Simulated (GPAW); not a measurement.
# Nb chain with an N atom on top of one atom: current against bias, fitted and tested on a withheld row

System: Nb chain with an N atom on top of one atom, 17 Nb and 1 N in the cell. Cell as run: a = 9.000, b = 9.000, c = 39.950 Å, angles 90.0, 90.0, 90.0°, 18 atoms. From the study “Ballistic transport through a Nb chain with an N atom on top of one atom, from relaxation to T(E)”.

Method: GPAW LCAO, PAW setups; relaxation of the junction within the symmetry of its start, lead ends held; GPAW LCAO, PAW setups; Landauer transmission from Green's functions with principal layers (ASE), zero bias (GPAW 26.7.0). Settings shared by all rows: DZP basis, PBE, grid spacing 0.18 Å, smearing width 0.1 eV, energies (-2, 2, 0.025) eV, broadening 0.0001 eV, 1×1×2 SCF mesh, 10 k-points along the leads, period 11.75 Å, temperature 300 K. The leads kept an estimated spacing and the cell its length, so the junction may be under some tension or compression. The geometry comes from the orbital basis, which tends to overbind, and kept the symmetry of the start, so a structure of lower symmetry may lie lower. The run had no spin polarisation, so a magnetic state, which chains and small molecules with open shells often have, wasn't tested. The currents use the zero-bias T(E) throughout, which holds only while the bias is small against the distance to the nearest feature.

Current through one cell, from the zero-bias transmission. not self-consistent under bias; the bias window is split evenly.

Computed values, one withheld:

```tsv
bias (V)	current (μA)
0.1	26.2
0.2	52.2
0.5	128.6
1	?
1.5	323.8
2	419.3
```

Q: Fit the rows given and predict the current at bias = 1 V.

**Law.** With a transmission fixed at zero bias and a window split evenly, the current is odd in the bias: the first term is the conductance and the next ones follow the change of the transmission across the window. In symbols, I = c1 V + c3 V³ + c5 V⁵, with current in μA.

**Fit.** Least squares on 5 rows gives c1 = 264.347, c3 = -31.656 and c5 = 4.4954.

```tsv
bias (V)	computed	fit	computed − fit
0.1	26.2	26.40	-0.20
0.2	52.2	52.62	-0.42
0.5	128.6	128.36	0.24
1.5	323.8	323.82	-0.02
2	419.3	419.30	0.00
```

In this fit the linear term is a conductance of 3.41 G₀ (G₀ = 77.48 μS).

**Prediction.** At bias = 1 V the law predicts 237.19 μA. The computed value is 233.6 μA, 3.59 below the prediction (1.5 % of it). The row lies between fitted rows, so this is an interpolation. The miss is 15 times the rms residual of the fit, 0.23.

Measured cost: 7.9 min on 1 thread of Arm Neoverse V1, shared host (GPAW, transmission, PBE, LCAO, Nb17N, 18 atoms, k-mesh 1×1×2, basis dzp, transverse mesh 1×1).

[Logs are printed without paths, hosts, clocks, repeated set-up lines and the standing remarks that a program may print on its own settings, such as how far it seeks lower states.]

[Hosts, paths, dates, database ids (printed as entryN), source tags and the programs' standing remarks are cut or masked in the printed files.]
